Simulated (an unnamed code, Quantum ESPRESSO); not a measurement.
# Gate doping of 1T-ZrSeTe, 1 layer, part 2 of 7

Aim: where the induced charge goes and how the bands change when 1T-ZrSeTe, 1 layer is doped by a gate.

Quantum ESPRESSO 7.5; plane-wave DFT, PBE, GBRV ultrasoft pseudopotentials; geometry by the unnamed code with PAW datasets.

So far: The structure; Relaxation with the unnamed code.

### Step 3. Self-consistent run: neutral sheet, no gate

The neutral sheet is the reference for densities and bands.

Level of this step: plane-wave DFT, PBE, GBRV ultrasoft pseudopotentials (Quantum ESPRESSO 7.5).

File g0.in:

```
&control
  prefix = 'g0'
  outdir = './out'
  pseudo_dir = './pseudo'
  calculation = 'scf'
  tprnfor = .true.
  tefield = .true.
  dipfield = .true.
/
&system
  ibrav = 0
  nat = 3
  ntyp = 3
  ecutwfc = 40
  ecutrho = 200
  occupations = 'smearing'
  smearing = 'fd'
  degauss = 0.004
  edir = 3
  emaxpos = 0.214368
  eopreg = 0.01
  eamp = 0.0
  nbnd = 18
/
&electrons
  conv_thr = 1e-07
  mixing_beta = 0.4
  electron_maxstep = 120
  mixing_mode = 'local-TF'
/
ATOMIC_SPECIES
  Te  127.6000  te_pbe_v1.uspp.F.UPF
  Zr  91.2240  zr_pbe_v1.uspp.F.UPF
  Se  78.9710  se_pbe_v1.uspp.F.UPF
CELL_PARAMETERS angstrom
  3.88877605562640 0.00000000000000 0.00000000000000
  -1.94438802781320 3.36777885380111 0.00000000000000
  0.00000000000000 0.00000000000000 25.62198496700000
ATOMIC_POSITIONS crystal
  Te  0.666666666667 0.333333333333 0.433514181138
  Zr  0.000000000000 -0.000000000000 0.507152289403
  Se  0.333333333333 0.666666666667 0.564929287259
K_POINTS automatic
  12 12 1 0 0 0
```

On the command line:

```bash
$ OMP_NUM_THREADS=1 mpirun -n 4 pw.x -nk 4 -in g0.in > g0.out
```

The program printed:

```text
Program PWSCF v.7.5 starts
[citation notice left out]

     Parallel version (MPI & OpenMP), running on       4 processor cores
     Number of MPI processes:                 4
     Threads/MPI process:                     1

     MPI processes distributed on     1 nodes
[...]
Current dimensions of program PWSCF are:
     Max number of different atomic species (ntypx) = 10
     Max number of k-points (npk) =  40000
     Max angular momentum in pseudopotentials (lmaxx) =  4
     Presently no symmetry can be used with electric field

     K-points division:     npool     =       4
     Subspace diagonalization in iterative solution of the eigenvalue problem:
     a serial algorithm will be used

     G-vector sticks info
     --------------------
     sticks:   dense  smooth     PW     G-vecs:    dense   smooth      PW
     Sum         745     595    199               108349    77481   14241

     Using Slab Decomposition

     bravais-lattice index     =            0
     lattice parameter (alat)  =       7.3487  a.u.
     unit-cell volume          =    2264.4664 (a.u.)^3
     number of atoms/cell      =            3
     number of atomic types    =            3
     number of electrons       =        24.00
     number of Kohn-Sham states=           18
     kinetic-energy cutoff     =      40.0000  Ry
     charge density cutoff     =     200.0000  Ry
     scf convergence threshold =      1.0E-07
     mixing beta               =       0.4000
     number of iterations used =            8  local-TF  mixing
     Exchange-correlation= SLA  PW   PBE  PBE
                           (   1   4   3   4   0   0   0)

     celldm(1)=   7.348722  celldm(2)=   0.000000  celldm(3)=   0.000000
     celldm(4)=   0.000000  celldm(5)=   0.000000  celldm(6)=   0.000000

     crystal axes: (cart. coord. in units of alat)
               a(1) = (   1.000000   0.000000   0.000000 )
               a(2) = (  -0.500000   0.866025   0.000000 )
               a(3) = (   0.000000   0.000000   6.588702 )

     reciprocal axes: (cart. coord. in units 2 pi/alat)
               b(1) = (  1.000000  0.577350 -0.000000 )
               b(2) = (  0.000000  1.154701  0.000000 )
               b(3) = (  0.000000 -0.000000  0.151775 )

     PseudoPot. # 1 for Te read from file:
     ./pseudo/te_pbe_v1.uspp.F.UPF
     Pseudo is Ultrasoft + core correction, Zval =  6.0
     Generated by new atomic code, or converted to UPF format
     Using radial grid of  891 points,  5 beta functions with:
                l(1) =   0
                l(2) =   0
                l(3) =   1
                l(4) =   1
                l(5) =   2
     Q(r) pseudized with  6 coefficients,  rinner =    1.800   1.800   1.800
                                                       1.800   1.800

     PseudoPot. # 2 for Zr read from file:
     ./pseudo/zr_pbe_v1.uspp.F.UPF
     Pseudo is Ultrasoft + core correction, Zval = 12.0
     Generated by new atomic code, or converted to UPF format
     Using radial grid of  887 points,  6 beta functions with:
                l(1) =   0
                l(2) =   0
                l(3) =   1
                l(4) =   1
                l(5) =   2
                l(6) =   2
     Q(r) pseudized with  6 coefficients,  rinner =    1.200   1.200   1.200
                                                       1.200   1.200

     PseudoPot. # 3 for Se read from file:
     ./pseudo/se_pbe_v1.uspp.F.UPF
     Pseudo is Ultrasoft + core correction, Zval =  6.0
     Generated by new atomic code, or converted to UPF format
     Using radial grid of  877 points,  6 beta functions with:
                l(1) =   0
                l(2) =   0
                l(3) =   1
                l(4) =   1
                l(5) =   2
                l(6) =   2
     Q(r) pseudized with  8 coefficients,  rinner =    1.300   1.300   1.300
                                                       1.300   1.300

     atomic species   valence    mass     pseudopotential
     Te                6.00   127.60000     Te( 1.00)
     Zr               12.00    91.22400     Zr( 1.00)
     Se                6.00    78.97100     Se( 1.00)

     No symmetry found

   Cartesian axes

     site n.     atom                  positions (alat units)
         1        Te     tau(   1) = (   0.5000000   0.2886751   2.8562956  )
         2        Zr     tau(   2) = (   0.0000000   0.0000000   3.3414751  )
         3        Se     tau(   3) = (  -0.0000000   0.5773503   3.7221505  )

     number of k points=    74  Fermi-Dirac smearing, width (Ry)=  0.0040
                       cart. coord. in units 2pi/alat
        k(    1) = (   0.0000000   0.0000000   0.0000000), wk =   0.0138889
        k(    2) = (   0.0000000   0.0962250   0.0000000), wk =   0.0277778
        k(    3) = (   0.0000000   0.1924501   0.0000000), wk =   0.0277778
        k(    4) = (   0.0000000   0.2886751   0.0000000), wk =   0.0277778
        k(    5) = (   0.0000000   0.3849002   0.0000000), wk =   0.0277778
        k(    6) = (   0.0000000   0.4811252   0.0000000), wk =   0.0277778
        k(    7) = (   0.0000000  -0.5773503   0.0000000), wk =   0.0138889
        k(    8) = (   0.0833333   0.0481125   0.0000000), wk =   0.0277778
        k(    9) = (   0.0833333   0.1443376   0.0000000), wk =   0.0277778
        k(   10) = (   0.0833333   0.2405626   0.0000000), wk =   0.0277778
[...]
k(   74) = (  -0.5000000  -0.8660254   0.0000000), wk =   0.0138889

     Dense  grid:   108349 G-vectors     FFT dimensions: (  36,  36, 225)

     Smooth grid:    77481 G-vectors     FFT dimensions: (  30,  30, 200)

     Initial potential from superposition of free atoms

     starting charge      23.9976, renormalised to      24.0000

     negative rho (up, down):  5.993E-02 0.000E+00

     Adding external electric field

     Computed dipole along edir(3) :
        Dipole               -0.0001 Ry au,         -0.0003 Debye
        Dipole field         -0.0000 Ry au,

        Potential amp.        0.0001 Ry
        Total length         47.9343 bohr

     Starting wfcs are   21 randomized atomic wfcs

     Self-consistent Calculation

     iteration #  1     ecut=    40.00 Ry     beta= 0.40
     Davidson diagonalization with overlap
     ethr =  1.00E-02,  avg # of iterations =  3.7

[...]
total energy              =    -169.50262939 Ry
     estimated scf accuracy    <       0.00176708 Ry

     iteration #  7     ecut=    40.00 Ry     beta= 0.40
[...]
negative rho (up, down):  6.140E-02 0.000E+00

[...]
Dipole               -0.1757 Ry au,         -0.4465 Debye
[...]
total energy              =    -169.50261974 Ry
     estimated scf accuracy    <       0.00198053 Ry

     iteration #  8     ecut=    40.00 Ry     beta= 0.40
[...]
negative rho (up, down):  6.151E-02 0.000E+00

[...]
Dipole               -0.1038 Ry au,         -0.2637 Debye
[...]
total energy              =    -169.50226318 Ry
     estimated scf accuracy    <       0.00109965 Ry

     iteration #  9     ecut=    40.00 Ry     beta= 0.40
[...]
negative rho (up, down):  6.256E-02 0.000E+00

[...]
Dipole               -0.0599 Ry au,         -0.1522 Debye
[...]
total energy              =    -169.50228315 Ry
     estimated scf accuracy    <       0.00026990 Ry

     iteration # 10     ecut=    40.00 Ry     beta= 0.40
[...]
negative rho (up, down):  6.358E-02 0.000E+00

[...]
Dipole               -0.0342 Ry au,         -0.0870 Debye
[...]
total energy              =    -169.50230735 Ry
     estimated scf accuracy    <       0.00016426 Ry

     iteration # 11     ecut=    40.00 Ry     beta= 0.40
[...]
negative rho (up, down):  6.330E-02 0.000E+00

[...]
Dipole               -0.0286 Ry au,         -0.0728 Debye
[...]
total energy              =    -169.50230089 Ry
     estimated scf accuracy    <       0.00006602 Ry

     iteration # 12     ecut=    40.00 Ry     beta= 0.40
[...]
negative rho (up, down):  6.282E-02 0.000E+00

[...]
Dipole               -0.0104 Ry au,         -0.0264 Debye
[...]
total energy              =    -169.50229289 Ry
     estimated scf accuracy    <       0.00002290 Ry

     iteration # 13     ecut=    40.00 Ry     beta= 0.40
[...]
negative rho (up, down):  6.263E-02 0.000E+00

[...]
Dipole               -0.0074 Ry au,         -0.0189 Debye
[...]
total energy              =    -169.50229583 Ry
     estimated scf accuracy    <       0.00000870 Ry

     iteration # 14     ecut=    40.00 Ry     beta= 0.40
[...]
negative rho (up, down):  6.182E-02 0.000E+00

[...]
Dipole               -0.0057 Ry au,         -0.0145 Debye
[...]
total energy              =    -169.50229600 Ry
     estimated scf accuracy    <       0.00000521 Ry

     iteration # 15     ecut=    40.00 Ry     beta= 0.40
[...]
negative rho (up, down):  6.177E-02 0.000E+00

[...]
Dipole               -0.0055 Ry au,         -0.0139 Debye
[...]
total energy              =    -169.50229636 Ry
     estimated scf accuracy    <       0.00000037 Ry

     iteration # 16     ecut=    40.00 Ry     beta= 0.40
[...]
negative rho (up, down):  6.174E-02 0.000E+00

[...]
Dipole               -0.0059 Ry au,         -0.0149 Debye
[...]
total energy              =    -169.50229649 Ry
     estimated scf accuracy    <       0.00000011 Ry

     iteration # 17     ecut=    40.00 Ry     beta= 0.40
[...]
negative rho (up, down):  6.174E-02 0.000E+00

[...]
Dipole               -0.0061 Ry au,         -0.0154 Debye
[...]
End of self-consistent calculation

          k = 0.0000 0.0000 0.0000 (  9775 PWs)   bands (ev):

   -51.5480 -29.5636 -29.5083 -29.5083 -14.8748 -12.8917  -6.0588  -4.5172
    -4.5172  -3.3273  -1.5071  -1.5071  -1.0654  -1.0654  -0.5588   2.0208
     2.1816   2.1816

          k = 0.0000 0.0962 0.0000 (  9737 PWs)   bands (ev):

   -51.5474 -29.5616 -29.5175 -29.5103 -14.8368 -12.8534  -5.9773  -4.7279
    -4.4951  -3.1603  -2.2097  -1.8691  -0.9619  -0.6903  -0.3350   1.6923
     2.1127   2.3356

          k = 0.0000 0.1925 0.0000 (  9699 PWs)   bands (ev):

   -51.5459 -29.5569 -29.5417 -29.5159 -14.7344 -12.7392  -5.7533  -5.0935
    -4.4475  -3.3634  -2.8589  -2.2937  -1.0929  -0.2478  -0.0592   1.2718
     2.0123   2.8185

          k = 0.0000 0.2887 0.0000 (  9677 PWs)   bands (ev):

   -51.5438 -29.5781 -29.5469 -29.5234 -14.5989 -12.5566  -5.5846  -5.2749
    -4.4197  -4.3137  -2.9412  -2.5787  -1.3310   0.0357   0.1069   1.3850
     2.0258   3.3242

          k = 0.0000 0.3849 0.0000 (  9679 PWs)   bands (ev):

   -51.5417 -29.6116 -29.5394 -29.5310 -14.4699 -12.3331  -5.8792  -5.2184
    -4.7236  -4.4411  -3.2561  -2.7090  -1.5326   0.1830   0.3117   1.8667
     2.1338   3.3464

          k = 0.0000 0.4811 0.0000 (  9638 PWs)   bands (ev):

   -51.5401 -29.6362 -29.5365 -29.5337 -14.3804 -12.1339  -6.3048  -5.3180
    -4.5798  -4.4861  -3.5230  -2.7417  -1.6431   0.2725   0.5232   2.2281
     2.2730   3.0464

[...]
the Fermi energy is    -1.7209 ev

!    total energy              =    -169.50229644 Ry
     estimated scf accuracy    <       0.00000005 Ry
     smearing contrib. (-TS)   =      -0.00041449 Ry
     internal energy E=F+TS    =    -169.50188195 Ry

     The total energy is F=E-TS. E is the sum of the following terms:
     one-electron contribution =    -869.29628363 Ry
     hartree contribution      =     434.38570918 Ry
     xc contribution           =     -61.90963697 Ry
     ewald contribution        =     327.31832925 Ry
     electric field correction =       0.00000021 Ry

     convergence has been achieved in  17 iterations

     negative rho (up, down):  6.174E-02 0.000E+00

     Forces acting on atoms (cartesian axes, Ry/au):

     atom    1 type  1   force =    -0.00000003   -0.00000004    0.00008693
     atom    2 type  2   force =     0.00000017    0.00000007   -0.00019555
     atom    3 type  3   force =    -0.00000014   -0.00000003    0.00010862

     Total force =     0.000240     Total SCF correction =     0.000805
     SCF correction compared to forces is large: reduce conv_thr to get better values

[...]
=------------------------------------------------------------------------------=
   JOB DONE.
=------------------------------------------------------------------------------=
```

This step gave:

| Property | Result |
| --- | --- |
| free energy | -2306.1962 eV |
| energy at zero smearing | -2306.1934 eV |
| Fermi energy | -1.721 eV |
| dipole along the normal | -0.003206 e·Å |
| valence top, on the run's zero | -1.507 eV |
| conduction bottom, on the run's zero | -1.680 eV |

By band count these two levels touch or overlap: there is no gap, and they are no band edges.

The run needed 17 iterations to bring the estimated error under 1e-07 Ry.

### Step 4. Density by pp.x

plot_num = 0 writes the valence density.

File g0.rho.in:

```
&inputpp
  prefix = 'g0'
  outdir = './out'
  filplot = 'g0.rho.dat'
  plot_num = 0
/
```

On the command line:

```bash
$ OMP_NUM_THREADS=1 mpirun -n 4 pp.x -in g0.rho.in > g0.rho.out
```

The program printed:

```text
[banner, memory and clock lines left out]
Program POST-PROC v.7.5 starts

          URL

     ./out/g0.save/

     IMPORTANT: XC functional enforced from input :
     Exchange-correlation= PBE
                           (   1   4   3   4   0   0   0)
     Any further DFT definition will be discarded
     Please, verify this is what you really want

     negative rho (up, down):  6.174E-02 0.000E+00

     Adding external electric field

     Computed dipole along edir(3) :
        Dipole               -0.0061 Ry au,         -0.0154 Debye
        Dipole field         -0.0000 Ry au,

        Potential amp.        0.0032 Ry
        Total length         47.9343 bohr

     Calling punch_plot, plot_num =   0
     Writing data to file  g0.rho.dat
     Message from routine chdens:
     namelist plot not found or invalid, exiting
```

This step gave:

```
electrons by integration : 24.00 e
```

Mean over planes. Valence density, planar mean against z:

```tsv
z (Å)	valence density, planar mean (e/Å³)
7.0	2.3e-5
7.5	9.1e-5
8.0	3.7e-4
8.5	0.00154
9.0	0.00633
9.5	0.0261
10.0	0.0923
10.5	0.189
11.0	0.217
11.5	0.242
12.0	0.257
12.5	0.508
13.0	0.609
13.5	0.551
14.0	0.327
14.5	0.301
15.0	0.226
15.5	0.0882
16.0	0.0210
16.5	0.00451
17.0	9.9e-4
17.5	2.2e-4
18.0	4.8e-5
```

Valence density in the ca plane at fractional y = 0.333, with atoms of Te within 0.2 Å of it. It is the smooth field of the valence electrons, not physical close to the nuclei.

Ten even steps from '0' (0.00 e/Å³) to '9' (0.50 e/Å³), each cell a mean:
```
00000000000000001478986432222211000000000000
00000000000000013797798531111100000000000000
00000000000000014974469631100000000000000000
00000000000000015963469631100000000000000000
00000000000000013896699531111100000000000000
00000000000000001478986422222211000000000000
00000000000000000134444333455432000000000000
00000000000000000012222345678752100000000000
00000000000000000011222345678752100000000000
00000000000000000123443334455532000000000000
```
Columns run along c (16.0 Å, from fractional 0.16 to 0.78 of the cell), rows up along a (3.9 Å). Atoms in or near the plane, at fractional coordinates: Te at (0.43, 0.67).

### Step 5. Potential by pp.x

The neutral sheet's potential is written as the reference.

File g0.pot.in:

```
&inputpp
  prefix = 'g0'
  outdir = './out'
  filplot = 'g0.pot.dat'
  plot_num = 11
/
```

On the command line:

```bash
$ OMP_NUM_THREADS=1 mpirun -n 4 pp.x -in g0.pot.in > g0.pot.out
```

[end of part 2 of 7]

[Logs are printed without paths, hosts, clocks, repeated set-up lines and the standing remarks that a program may print on its own settings, such as how far it seeks lower states.]

[Hosts, paths, dates, database ids (printed as entryN), source tags and the programs' standing remarks are cut or masked in the printed files.]

[Maps of the electrostatic potential energy from the unnamed code leave out the sawtooth potential of an applied field or a dipole correction, so their vacuum need not be flat; planar profiles and work functions include it.]
